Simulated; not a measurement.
# Photoemission of OH on a BN sheet in every 6 sites, part 2 of 5

Wanted: the XPS lines and the band structure of OH on a BN sheet in every 6 sites.

DFT, PBEsol, plane-wave PAW, default files, scalar-relativistic (the session's first sound run).

So far, gap on the path (eV): step 2 (the plain sheet) 4.62.

## (3) Relaxation

System of this step: B3HN3O. The cell holds 8 atoms: 1 H, 1 O, 3 B and 3 N. Cell: a = 4.351 Å, b = 4.351 Å, c = 16.604 Å, α = 90.0°, β = 90.0°, γ = 120.0°. It derives from BN. How the cell was made: modified sheet; group set above the sheet; group: OH. Vacuum lies along c.

Levels and vacuum steps follow bond lengths, so the atoms are relaxed first. A dipole correction cancels the field between unlike faces.

input.yaml

```yaml
crystal:
  lattice:
    - [3.768, 2.1754558143, 0.0]
    - [-3.768, 2.1754558143, 0.0]
    - [0.0, 0.0, 16.6039613153]
  atoms:
    - { symbol: H, position: [0.406742926, 0.255337153, 0.578413858], spin: 0.3 }
    - { symbol: O, position: [0.337746782, 0.336108125, 0.529798912], spin: 0.3 }
    - { symbol: B, position: [0.333128154, 0.332627636, 0.441358232], spin: 0.3 }
    - { symbol: B, position: [0.665028716, 0.997944453, 0.423038362], spin: 0.3 }
    - { symbol: "N", position: [0.328665808, 0.000369981, 0.422749031], spin: 0.3 }
    - { symbol: "N", position: [0.9966661, 0.33291451, 0.422425952], spin: 0.3 }
    - { symbol: B, position: [0.005860654, 0.667336237, 0.422075943], spin: 0.3 }
    - { symbol: "N", position: [0.661284523, 0.670540219, 0.421586142], spin: 0.3 }
magnetization:
  spin_polarized: true
kpoints:
  mp_grid: { grid: [12, 12, 1] }
scf:
  occupations: { method: fermi_dirac, width: 0.03 }
  n_extra_bands: 8
hamiltonian:
  xc: pbesol
  pseudopotentials: { kind: paw }
output:
  forces: true
  write_potential: true
  volumetric_format: []
efield:
  axis: 3
  dipole_correction: true
relax:
  f_tol: 0.03
  max_steps: 45
```

The run is started by

```bash
> dft run input.yaml --threads 4 --pin off --max-ram 6144MiB --backend cpu --events-out ev --progress --plain --runs-dir out
```

Numbers of over 12 decimals in the logs are rounded to 6 here.

Output:

```text
Warning: the band count 24 (scf.n_extra_bands) hosts the net moment |M| = 2.4000 μB (N_el = 31) but caps the reachable moment at 2·n_bands − N_el = 17.0000 μB, below the 25 bands that the automatic rule leaves for it — a moment growing past the seed, or the majority channel's smearing tail, pins there with fewer empty majority states than that count leaves; raise or omit scf.n_extra_bands unless the cap is intended
[...]
Crystal: 8 atoms, lattice volume = 272.209 Å³
Basis set: ecut = 420 eV, 5389 PW (Γ), exchange–correlation on 60×60×240 points (8 copies of the dense FFT grid, shifted against one another)
Bands: 24, of which v1, the nominal top of the filled ones, is band 16 counted from 1 (15 counted from 0)
Symmetry: 1 space group operations
k-points: 74 of 144 (time reversal used)
[...]
Starting moments: Σ|m| = 2.4 μB on 8 of 8 sites
[...]
SCF iter   1: F=—  HF=-2180.323778 eV  |F-HF|=—  |Δ(HF+E_count)|=         —  Δρ=4.01e-2 (↑3.61e-2 ↓4.01e-2)  dr2=1.53e1  dr2_m=2.49e-1  M=0.982 μB ∫|m|=0.987 μB  β_m=0.30  ethr=3.10e-3  p=0.000 e·Å  D=1.36e-6 V/Å  ΔV_dip=-0.00 eV  dr2_dipole=5.59e-2  V_vac-E_F(+/−)=10.82/10.82 eV  ⟨swp⟩=9.1  Hψ=23288  notcnv=0
efield: sawtooth ramp at fractional position 0.9500 (placed from the atoms, in the widest stretch of the axis that holds none; the zero of the levels goes with the place), width 0.1000; the density the first Hamiltonian is built on has a dipole p = 0.000 e·Å; the dipole correction subtracts the counter field D = 1.36e-6 V/Å, which shifts the + side's vacuum level by -0.00 eV against the − side's; the planar-averaged density in the ramp window peaks in size at 1.3e-6 e/Å³
[...]
spin=Collinear: LDOS preconditioning applied to the charge; magnetization (m = ρ↑ − ρ↓) channel mixes plain (no charge-response kernel on spin).
SCF iter   2: F=—  HF=-2176.897803 eV  |F-HF|=—  |Δ(HF+E_count)|=    3.43e0  Δρ=2.41e-2 (↑2.14e-2 ↓2.41e-2)  dr2=5.61e0  dr2_m=1.23e-1  M=0.975 μB ∫|m|=0.984 μB  β_m=0.30  ethr=3.10e-3  p=0.049 e·Å  D=3.26e-2 V/Å  ΔV_dip=-0.54 eV  dr2_dipole=1.67e-2  V_vac-E_F(+/−)=8.69/9.23 eV  ⟨swp⟩=3.0  Hψ=8380  notcnv=0  defer=431  κ⁻¹=1.0e0(r=1)
[...]
SCF iter  12: F=—  HF=-2175.031503 eV  |F-HF|=—  |Δ(HF+E_count)|=   4.50e-4  Δρ=5.41e-4 (↑4.95e-4 ↓5.41e-4)  dr2=2.69e-4  dr2_m=6.26e-4  M=0.972 μB ∫|m|=1.059 μB  β_m=1.20  ethr=1.04e-7  p=0.097 e·Å  D=6.48e-2 V/Å  ΔV_dip=-1.08 eV  dr2_dipole=2.28e-5  V_vac-E_F(+/−)=4.94/6.01 eV  ⟨swp⟩=2.3  Hψ=6536  notcnv=0  defer=340
[...]
spin-set hold released at iteration 12 (site moments contracting): the magnetisation degrees of freedom join the quasi-Newton model from the next iteration; the mixer history was flushed
SCF iter  13: F=—  HF=-2175.032116 eV  |F-HF|=—  |Δ(HF+E_count)|=   6.13e-4  Δρ=2.36e-4 (↑2.31e-4 ↓2.36e-4)  dr2=4.06e-4  dr2_m=7.56e-5  M=0.982 μB ∫|m|=1.081 μB  β_m=0.37  ethr=1.04e-7  p=0.097 e·Å  D=6.46e-2 V/Å  ΔV_dip=-1.07 eV  dr2_dipole=3.80e-5  V_vac-E_F(+/−)=4.93/6.01 eV  ⟨swp⟩=3.5  Hψ=8412  notcnv=0  defer=340
density mixer auto → msr1: a metal under ldos (density of states about μ 0.83 of a free-electron gas's, 40 screened modes)
SCF iter  14: F=—  HF=-2175.032172 eV  |F-HF|=—  |Δ(HF+E_count)|=   5.60e-5  Δρ=1.88e-4 (↑1.88e-4 ↓1.72e-4)  dr2=2.23e-4  dr2_m=5.15e-5  M=0.983 μB ∫|m|=1.084 μB  β_m=0.68  ethr=1.04e-7  p=0.097 e·Å  D=6.43e-2 V/Å  ΔV_dip=-1.07 eV  dr2_dipole=2.23e-5  V_vac-E_F(+/−)=4.93/6.00 eV  ⟨swp⟩=2.3  Hψ=4986  notcnv=0  defer=340
[...]
SCF iter  17: F=-2175.032277 eV  HF=-2175.032276 eV  |F-HF|=1.18e-6  |Δ(HF+E_count)|=   1.46e-6  Δρ=5.74e-6 (↑4.32e-6 ↓5.74e-6)  dr2=2.25e-7  dr2_m=3.05e-8  M=0.988 μB ∫|m|=1.094 μB  ethr=6.82e-9  p=0.095 e·Å  D=6.34e-2 V/Å  ΔV_dip=-1.05 eV  dr2_dipole=7.95e-9  V_vac-E_F(+/−)=4.94/5.99 eV  ⟨swp⟩=10.0  Hψ=22664  notcnv=0
SCF 1 converged in 17 iterations: F = -2175.032277 eV  dr2 = 2.25e-7
[...]
relax step   1: F+E_penalty+E_count = -2175.03227674 eV  Δ(F+E_penalty+E_count) = +0.000e0 eV  max|allowed force component| = 2.729e0 eV/Å  Δτ_max = 0.0000 Å  (17 SCF iters, dr2 threshold 2.25e-5 eV, accepted)
[...]
Starting moments: Σ|m| = 2.4 μB on 8 of 8 sites; this step starts from the density that it was given
[...]
iter 1 solved again at ethr=4.01e-4 eV; its pass at ethr=3.10e-3 eV (dr2=1.24e-1 eV) is discarded
SCF iter   1: F=—  HF=-2175.379787 eV  |F-HF|=—  |Δ(HF+E_count)|=         —  Δρ=4.81e-3 (↑4.27e-3 ↓4.81e-3)  dr2=1.28e-1  dr2_m=9.29e-3  M=0.954 μB ∫|m|=1.061 μB  β_m=1.20  ethr=4.01e-4  p=0.095 e·Å  D=6.34e-2 V/Å  ΔV_dip=-1.05 eV  dr2_dipole=6.97e-3  V_vac-E_F(+/−)=5.02/6.07 eV  ⟨swp⟩=1.4  Hψ=19685  notcnv=0  defer=405
efield: sawtooth ramp at fractional position 0.9500 (handed on by an earlier solve), width 0.1000; the density the first Hamiltonian is built on has a dipole p = 0.095 e·Å; the dipole correction subtracts the counter field D = 6.34e-2 V/Å, which shifts the + side's vacuum level by -1.05 eV against the − side's; the planar-averaged density in the ramp window peaks in size at 2.3e-6 e/Å³
[...]
SCF iter   2: F=—  HF=-2175.362316 eV  |F-HF|=—  |Δ(HF+E_count)|=   1.75e-2  Δρ=2.76e-3 (↑2.66e-3 ↓2.76e-3)  dr2=6.13e-2  dr2_m=9.15e-5  M=0.960 μB ∫|m|=1.067 μB  β_m=0.40  ethr=4.01e-4  p=0.083 e·Å  D=5.53e-2 V/Å  ΔV_dip=-0.92 eV  dr2_dipole=5.73e-3  V_vac-E_F(+/−)=5.16/6.07 eV  ⟨swp⟩=2.9  Hψ=4888  notcnv=0  defer=405
[...]
SCF iter   7: F=-2175.353315 eV  HF=-2175.353311 eV  |F-HF|=3.91e-6  |Δ(HF+E_count)|=   1.18e-5  Δρ=2.15e-5 (↑2.15e-5 ↓1.96e-5)  dr2=3.10e-6  dr2_m=3.37e-7  M=0.965 μB ∫|m|=1.072 μB  ethr=6.05e-8  p=0.053 e·Å  D=3.51e-2 V/Å  ΔV_dip=-0.58 eV  dr2_dipole=2.43e-8  V_vac-E_F(+/−)=5.41/5.99 eV  ⟨swp⟩=8.7  Hψ=25321  notcnv=0
SCF 2 converged in 7 iterations: F = -2175.353315 eV  dr2 = 3.10e-6
[...]
relax step   2: F+E_penalty+E_count = -2175.35331499 eV  Δ(F+E_penalty+E_count) = -3.210e-1 eV  max|allowed force component| = 1.097e0 eV/Å  Δτ_max = 0.0862 Å  (7 SCF iters, dr2 threshold 1.00e-4 eV, accepted)
[...]
SCF iter   7: F=-2175.580844 eV  HF=-2175.580843 eV  |F-HF|=1.03e-6  |Δ(HF+E_count)|=   8.84e-7  Δρ=8.08e-6 (↑5.08e-6 ↓8.08e-6)  dr2=4.84e-7  dr2_m=5.16e-8  M=0.977 μB ∫|m|=1.092 μB  ethr=6.68e-9  p=0.003 e·Å  D=2.27e-3 V/Å  ΔV_dip=-0.04 eV  dr2_dipole=5.91e-8  V_vac-E_F(+/−)=6.04/6.07 eV  ⟨swp⟩=8.0  Hψ=24124  notcnv=0
SCF 3 converged in 7 iterations: F = -2175.580844 eV  dr2 = 4.84e-7
[...]
relax step   3: F+E_penalty+E_count = -2175.58084399 eV  Δ(F+E_penalty+E_count) = -2.275e-1 eV  max|allowed force component| = 1.056e0 eV/Å  Δτ_max = 0.1620 Å  (7 SCF iters, dr2 threshold 7.52e-5 eV, accepted)
[...]
relax step   4: F+E_penalty+E_count = -2175.60232761 eV  Δ(F+E_penalty+E_count) = -2.148e-2 eV  max|allowed force component| = 8.773e-1 eV/Å  Δτ_max = 0.0577 Å  (6 SCF iters, dr2 threshold 1.00e-4 eV, accepted)
[...]
relax step   5: F+E_penalty+E_count = -2175.65200834 eV  Δ(F+E_penalty+E_count) = -4.968e-2 eV  max|allowed force component| = 2.243e-1 eV/Å  Δτ_max = 0.1112 Å  (6 SCF iters, dr2 threshold 1.00e-4 eV, accepted)
[...]
relax step   6: F+E_penalty+E_count = -2175.66080391 eV  Δ(F+E_penalty+E_count) = -8.796e-3 eV  max|allowed force component| = 7.312e-2 eV/Å  Δτ_max = 0.0991 Å  (7 SCF iters, dr2 threshold 3.29e-6 eV, accepted)
[...]
relax step   7: F+E_penalty+E_count = -2175.66480292 eV  Δ(F+E_penalty+E_count) = -3.999e-3 eV  max|allowed force component| = 3.116e-2 eV/Å  Δτ_max = 0.1273 Å  (9 SCF iters, accepted)
[...]
relax step   8: F+E_penalty+E_count = -2175.66568214 eV  Δ(F+E_penalty+E_count) = -8.792e-4 eV  max|allowed force component| = 2.711e-2 eV/Å  Δτ_max = 0.0557 Å  (9 SCF iters, accepted)
[...]
relax step   9: F+E_penalty+E_count = -2175.66558025 eV  Δ(F+E_penalty+E_count) = +1.019e-4 eV  max|allowed force component| = 1.104e-1 eV/Å  Δτ_max = 0.0443 Å  (8 SCF iters, rejected (line search))
SCF iter   1: F=—  HF=-2175.665402 eV  |F-HF|=—  |Δ(HF+E_count)|=         —  Δρ=5.48e-4 (↑4.85e-4 ↓5.48e-4)  dr2=8.40e-4  dr2_m=1.68e-4  M=0.999 μB ∫|m|=1.120 μB  β_m=1.20  ethr=2.46e-5  p=-0.039 e·Å  D=-2.59e-2 V/Å  ΔV_dip=0.43 eV  dr2_dipole=1.29e-6  V_vac-E_F(+/−)=6.42/5.99 eV  ⟨swp⟩=3.0  Hψ=10118  notcnv=0  defer=320
[...]
SCF iter   8: F=-2175.665799 eV  HF=-2175.665799 eV  |F-HF|=1.03e-8  |Δ(HF+E_count)|=   1.11e-7  Δρ=4.80e-7 (↑3.11e-7 ↓4.80e-7)  dr2=8.92e-10  dr2_m=2.16e-10  M=0.999 μB ∫|m|=1.120 μB  ethr=2.90e-11  p=-0.039 e·Å  D=-2.56e-2 V/Å  ΔV_dip=0.43 eV  dr2_dipole=3.81e-12  V_vac-E_F(+/−)=6.42/5.99 eV  ⟨swp⟩=6.0  Hψ=19892  notcnv=0
SCF 10 converged in 8 iterations: F = -2175.665799 eV  dr2 = 8.92e-10
relax step  10: F+E_penalty+E_count = -2175.66579912 eV  Δ(F+E_penalty+E_count) = -1.170e-4 eV  max|allowed force component| = 1.705e-2 eV/Å  Δτ_max = 0.0215 Å  (8 SCF iters, accepted)
NSCF: frozen V_eff on 74 k-points
the band table was solved once a step of the walk had ended and its energy, with any forces and stress, was formed, with the checks that follow a solve (30910 applications of the Hamiltonian). They found nothing against the state; the energy, forces and stress were not computed again (output.eigenvalues in the input reference)
[...]
SCF converged after 8 iterations
Magnetization: 0.9986 μB (15.9993 up, 15.0007 down)
Absolute magnetization: 1.1199 μB (∫|ρ↑−ρ↓|, with the PAW one-centre terms)
[...]
Per-site moments (μB) at R_I (Å): [(0.000125693, 0.402354), (0.076432, 0.402354), (-0.00795611, 0.611441), (-0.00981691, 0.592616), (0.161408, 0.594655), (0.126187, 0.592616), (-0.00982548, 0.592728), (0.163140, 0.594799)]
Free energy (F): -2175.665799 eV
[...]
Internal energy: -2175.661426 eV  (E = F + TS)
E sigma→0 (E₀):  -2175.663613 eV
Entropy (-TS):   -0.004373 eV (-0.547 meV/atom)
Fermi energy:    -3.678047 eV
Dipole field:    D = -0.025630 V/Å  (p = -0.038556 e·Å, saw-weighted, corrected)
Work function:   Φ+ = 6.4204 eV   Φ− = 5.9948 eV
Levels:          The Fermi level and band energies are counted from a zero that moves with the ramp; work functions are not
[...]
--- Forces (eV/Å), atoms counted from 1 ---
  atom   1  H     -0.01563616    -0.00655056    -0.00457455
  atom   2  O      0.01704824     0.00709403    -0.00310740
  atom   3  B     -0.00361201    -0.00253262     0.00976600
  atom   4  B      0.00185344     0.00104837    -0.00710919
  atom   5  N      0.00046614    -0.00294094     0.00526490
  atom   6  N     -0.00026176    -0.00113465     0.00177468
  atom   7  B      0.00185092     0.00394261    -0.00799294
  atom   8  N     -0.00170595     0.00108480     0.00592379
  max |Σ_I F_I| component: 5.47e-5 eV/Å
--- Band table (eV; the first three rows and the last of 148) ---
  k-point 0 ↑: bands = [... 12 lower, -5.0132, -4.5111, -3.8755, -3.7692, 0.8087, 1.2902, 2.0664, 2.8079, ... 4 higher]
  k-point 1 ↑: bands = [... 12 lower, -5.0780, -4.6375, -3.9779, -3.8056, 0.8812, 1.3702, 2.1328, 2.8823, ... 4 higher]
  k-point 2 ↑: bands = [... 12 lower, -5.3258, -4.8854, -4.2472, -3.8969, 1.0814, 1.6021, 2.3298, 3.1038, ... 4 higher]
  k-point 73 ↓: bands = [... 12 lower, -6.0408, -5.1865, -4.7018, -3.4324, 2.0777, 3.4131, 3.9090, 4.3121, ... 4 higher]
--- Relaxed structure (10 steps of the walk, 9 accepted, 0 SCFs on fresh bases) ---
  F+E_penalty+E_count = -2175.66579912 eV   max|allowed force component| = 1.705e-2 eV/Å
  atoms:
    - { symbol: H, position: [0.516022, 0.320929, 0.560891] }
    - { symbol: O, position: [0.311504, 0.325639, 0.538280] }
    - { symbol: B, position: [0.317008, 0.324448, 0.449022] }
    - { symbol: B, position: [0.652453, 0.991695, 0.421772] }
    - { symbol: N, position: [0.317859, -0.012819, 0.423105] }
    - { symbol: N, position: [0.979919, 0.324408, 0.423593] }
    - { symbol: B, position: [-0.014753, 0.657224, 0.421784] }
    - { symbol: N, position: [0.655112, 0.661655, 0.423000] }
```

Elapsed: 4.7 min, on 4 threads of Arm Neoverse V1, shared host; peak memory 1.1 GiB; 19 min of CPU time.

Relaxation path:

| step | energy less that of the first step (eV) | largest force component (eV/Å) |
| --- | --- | --- |
| 1 | 0.0000 | 2.7286 |
| 2 | -0.3210 | 1.0970 |
| 3 | -0.5486 | 1.0563 |
| 4 | -0.5701 | 0.8773 |
| 5 | -0.6197 | 0.2243 |
| 6 | -0.6285 | 0.0731 |
| 7 | -0.6325 | 0.0312 |
| 8 | -0.6334 | 0.0271 |
| 9 | -0.6333 | 0.1104 |
| 10 | -0.6335 | 0.0170 |

Relaxation step 9 was tried and not accepted.

The atoms that moved most (Å):

| atom | dx | dy | dz | length |
| --- | --- | --- | --- | --- |
| H1 | 0.165 | 0.380 | -0.291 | 0.506 |
| O2 | -0.059 | -0.080 | 0.141 | 0.172 |
| B3 | -0.030 | -0.053 | 0.127 | 0.141 |
| B7 | -0.040 | -0.067 | -0.005 | 0.078 |
| N6 | -0.031 | -0.055 | 0.019 | 0.066 |
| N5 | 0.009 | -0.052 | 0.006 | 0.053 |
| B4 | -0.024 | -0.041 | -0.021 | 0.052 |
| N8 | 0.010 | -0.033 | 0.023 | 0.042 |

This step gave:

* free energy: -2175.6658 eV
* energy at zero smearing: -2175.6636 eV
* smearing term TS: 0.004373 eV
* Fermi energy: -3.678 eV
* magnetization: 0.9986 μB
* absolute magnetization: 1.120 μB
* site moments: 1.26e-4, 0.07643, -0.007956, -0.009817, 0.1614, 0.1262, -0.009825, 0.1631 μB
* symmetry operations: 1
* work function, upper face: 6.420 eV
* work function, lower face: 5.995 eV

The relaxation ends 79 meV an atom lower, with a largest force component of 0.017 eV/Å.

## (4) Bands, DOS and potential

The main run: bands along the zone's path, the projected DOS and the planar potential. The cell holds 3 small cells, so the bands are unfolded.

input.yaml

```yaml
crystal:
  lattice:
    - [3.768, 2.1754558143, 0.0]
    - [-3.768, 2.1754558143, 0.0]
    - [0.0, 0.0, 16.6039613153]
  atoms:
    - { symbol: H, position: [0.516021808, 0.3209294944, 0.5608907024], spin: 0.3 }
    - { symbol: O, position: [0.3115039866, 0.3256389614, 0.5382799878], spin: 0.3 }
    - { symbol: B, position: [0.3170079534, 0.3244480823, 0.4490218999], spin: 0.3 }
    - { symbol: B, position: [0.6524533151, 0.9916945515, 0.4217716127], spin: 0.3 }
    - { symbol: "N", position: [0.3178585998, -0.0128194078, 0.4231045539], spin: 0.3 }
    - { symbol: "N", position: [0.979918972, 0.3244079427, 0.4235928228], spin: 0.3 }
    - { symbol: B, position: [-0.0147526984, 0.6572238667, 0.421784418], spin: 0.3 }
    - { symbol: "N", position: [0.6551117265, 0.6616548227, 0.4230004344], spin: 0.3 }
magnetization:
  spin_polarized: true
kpoints:
  mp_grid: { grid: [12, 12, 1] }
scf:
  occupations: { method: fermi_dirac, width: 0.03 }
  n_extra_bands: 8
hamiltonian:
  xc: pbesol
  pseudopotentials: { kind: paw }
output:
  forces: true
  write_potential: true
  volumetric_format: []
  efg: { contact_densities: true }
  dos:
    projected: true
    de: 0.05
    e_range: [-30, 12]
    method: { smearing: { sigma: 0.15, scheme: gaussian } }
  eigenstates:
    kpoints:
      - [0.0, 0.0, 0.0]
      - [-0.05, 0.0, 0.0]
      - [-0.1, 0.0, 0.0]
      - [-0.15, 0.0, 0.0]
      - [-0.2, 0.0, 0.0]
      - [-0.25, 0.0, 0.0]
      # [... 39 more points ...]
      - [0.0, -0.1, 0.0]
      - [0.0, -0.05, 0.0]
    e_range: [-10.0, 5.0]
    unfold: { supercell_matrix: [[2, 1, 0], [-1, 1, 0], [0, 0, 1]] }
efield:
  axis: 3
  dipole_correction: true
```

Output:

```text
[...]
Crystal: 8 atoms, lattice volume = 272.209 Å³
Basis set: ecut = 420 eV, 5389 PW (Γ), exchange–correlation on 60×60×240 points (8 copies of the dense FFT grid, shifted against one another)
Bands: 24, of which v1, the nominal top of the filled ones, is band 16 counted from 1 (15 counted from 0)
Symmetry: 1 space group operations
k-points: 74 of 144 (time reversal used)
[...]
Starting moments: Σ|m| = 2.4 μB on 8 of 8 sites
[...]
SCF iter   1: F=—  HF=-2180.548966 eV  |F-HF|=—  |Δ(HF+E_count)|=         —  Δρ=4.00e-2 (↑3.49e-2 ↓4.00e-2)  dr2=1.41e1  dr2_m=2.52e-1  M=0.965 μB ∫|m|=0.970 μB  β_m=0.30  ethr=3.10e-3  p=-0.000 e·Å  D=-3.78e-8 V/Å  ΔV_dip=0.00 eV  dr2_dipole=1.42e-3  V_vac-E_F(+/−)=10.95/10.95 eV  ⟨swp⟩=9.0  Hψ=23029  notcnv=0
[...]
SCF iter  19: F=-2175.665799 eV  HF=-2175.665799 eV  |F-HF|=2.41e-9  |Δ(HF+E_count)|=   5.50e-8  Δρ=1.65e-7 (↑1.64e-7 ↓1.65e-7)  dr2=5.00e-11  dr2_m=4.83e-11  M=0.999 μB ∫|m|=1.120 μB  ethr=1.73e-11  p=-0.039 e·Å  D=-2.56e-2 V/Å  ΔV_dip=0.43 eV  dr2_dipole=3.74e-13  V_vac-E_F(+/−)=6.42/5.99 eV  ⟨swp⟩=9.9  Hψ=23775  notcnv=0
SCF 1 converged in 19 iterations: F = -2175.665799 eV  dr2 = 5.00e-11
[...]
efield: sawtooth ramp at fractional position 0.9413 (kept from the solve that this one continues, or follows in the run), width 0.1000; the density the first Hamiltonian is built on has a dipole p = -0.039 e·Å; the dipole correction subtracts the counter field D = -2.56e-2 V/Å, which shifts the + side's vacuum level by +0.43 eV against the − side's; the planar-averaged density in the ramp window peaks in size at 2.0e-6 e/Å³
SCF converged after 19 iterations
an eigenvalue changed by more than its tolerance at an iteration that met the thresholds in force, so the SCF went on 1 time: the last check found none over its tolerance
Magnetization: 0.9986 μB (15.9993 up, 15.0007 down)
Absolute magnetization: 1.1199 μB (∫|ρ↑−ρ↓|, with the PAW one-centre terms)
[...]
Per-site moments (μB) at R_I (Å): [(0.000125769, 0.402354), (0.076431, 0.402354), (-0.00795593, 0.611441), (-0.00981677, 0.592616), (0.161408, 0.594655), (0.126186, 0.592616), (-0.00982534, 0.592728), (0.163139, 0.594799)]
Free energy (F): -2175.665799 eV
[...]
Internal energy: -2175.661426 eV  (E = F + TS)
E sigma→0 (E₀):  -2175.663613 eV
Entropy (-TS):   -0.004373 eV (-0.547 meV/atom)
Fermi energy:    -3.674355 eV
Dipole field:    D = -0.025632 V/Å  (p = -0.038559 e·Å, saw-weighted, corrected)
Work function:   Φ+ = 6.4204 eV   Φ− = 5.9948 eV
[...]
--- Forces (eV/Å), atoms counted from 1 ---
  atom   1  H     -0.01562408    -0.00654705    -0.00456925
  atom   2  O      0.01703854     0.00708376    -0.00312723
  atom   3  B     -0.00360970    -0.00253898     0.00977653
  atom   4  B      0.00183098     0.00105955    -0.00710705
  atom   5  N      0.00046281    -0.00292778     0.00527805
  atom   6  N     -0.00026656    -0.00112691     0.00179430
  atom   7  B      0.00187251     0.00394432    -0.00799075
  atom   8  N     -0.00169897     0.00105695     0.00594316
  max |Σ_I F_I| component: 5.53e-6 eV/Å
[...]
atom   1  H  V_zz =    +4.192657   η = 0.0664   by run symmetry: allowed
            electrostatic potential = -29.290744 V   contact ρ = 2.971432 e/Å³   contact ρ_s (e/Å³): all electrons -0.008154, valence -0.008204
  atom   2  O  V_zz =   +11.797624   η = 0.5608   by run symmetry: allowed
[...]
atom   3  B  V_zz =    +0.370037   η = 0.2179   by run symmetry: allowed
[...]
atom   4  B  V_zz =    +2.607494   η = 0.0435   by run symmetry: allowed
[...]
atom   5  N  V_zz =    +3.215022   η = 0.2932   by run symmetry: allowed
[...]
atom   6  N  V_zz =    +2.070968   η = 0.1992   by run symmetry: allowed
[...]
atom   7  B  V_zz =    +2.607612   η = 0.0430   by run symmetry: allowed
[...]
atom   8  N  V_zz =    +3.267213   η = 0.2972   by run symmetry: allowed
[...]
--- Band table (eV; the first three rows and the last of 148) ---
  k-point 0 ↑: bands = [... 12 lower, -5.0095, -4.5075, -3.8718, -3.7655, 0.8124, 1.2937, 2.0694, 2.8019, ... 4 higher]
  k-point 1 ↑: bands = [... 12 lower, -5.0743, -4.6338, -3.9742, -3.8019, 0.8849, 1.3737, 2.1358, 2.8763, ... 4 higher]
  k-point 2 ↑: bands = [... 12 lower, -5.3221, -4.8817, -4.2435, -3.8932, 1.0851, 1.6055, 2.3328, 3.0978, ... 4 higher]
  k-point 73 ↓: bands = [... 12 lower, -6.0371, -5.1828, -4.6981, -3.4287, 2.0814, 3.4168, 3.9125, 4.3151, ... 4 higher]
```

Run time: 83 s. Hardware: 4 threads; peak memory 1.1 GiB; 5.4 min of CPU time.

This step gave:

```yaml
fermi_energy: -3.674 eV
zero_of_energy: Fermi level
share_of_occupied_states_in_no_projected_shell: 0.0068 of the occupied states in the window
dos_at_the_fermi_level: 1.587 states/eV/cell
```

(Continued in part 3 of 5.)

[Logs are printed without paths, hosts, clocks, repeated set-up lines and the standing remarks that a program may print on its own settings, such as how far it seeks lower states.]

[Hosts, paths, dates, database ids (printed as entryN), source tags and the programs' standing remarks are cut or masked in the printed files.]

[Maps of the electrostatic potential energy from the program leave out the sawtooth potential of an applied field or a dipole correction, so their vacuum need not be flat; work functions include it.]
